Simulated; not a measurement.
Consider IrO2 (1T sheet).

The cell holds 3 atoms: 1 Ir and 2 O. Cell: a = 3.148 Å, b = 3.148 Å, c = 28.793 Å, α = 90.0°, β = 90.0°, γ = 120.0°. Vacuum lies along c.

```xyz
3
Lattice="0.0000 2.2259 2.2259 2.2259 -2.2259 0.0000 16.6236 16.6236 -16.6236" Properties=species:S:1:pos:R:3
Ir    5.3395    5.3395   -5.3395
O     7.3377    5.1118   -5.1118
O     5.5672    5.5672   -3.3412
```

The structure was relaxed with PBE. The structure was generated from a model, not taken from a measurement. The runs that relaxed it are not among those shown. The program's search for lower electronic states was switched off, so nothing shows that the state found is the lowest. Spin-orbit coupling is left out unless a run names it. PAW set soft_2, made with PBE.

A constrained-RPA run (non-magnetic PBE; Ir t2g + anion p, bands v9 to v1, 6×6×1 mesh, medium accuracy) builds 9 functions on bands 8.5 eV wide, with 17.0 electrons in the window. The bare on-site interaction is 15.5 eV and the bare J 0.65 eV.

**Question.** What U and J survive the screening?

On the Ir t2g shell, U = 5.16 eV (33 % of the bare value), U′ = 4.15 eV, J = 0.47 eV.

The parent state is non-magnetic and the interaction static (zero frequency); U depends on the window and the orbitals, so it belongs to this model alone. Spin-orbit coupling, which is strong for atoms this heavy, is left out. A window that holds the anion p bands defines a model with explicit ligands; its U belongs to that model and is not the U of DFT+U.

The run (SCF and constrained RPA, PBE, IrO2, 3 atoms, k-mesh 12×12×1, cutoff 420 eV, screening k-mesh 6×6×1) took 3.5 min on 4 threads of Arm Neoverse V1, shared host.

[Paths, hosts, dates, memory and timing lines, banners, echoed tables and standing remarks are left out of the program output.]

[Logs are printed without paths, hosts, clocks, repeated set-up lines and the standing remarks that a program may print on its own settings, such as how far it seeks lower states.]

[Runs of the session that timed out or met a known fault of the program may be left out.]

[Hosts, paths, dates, database ids (printed as entryN), source tags and the programs' standing remarks are cut or masked in the printed files.]
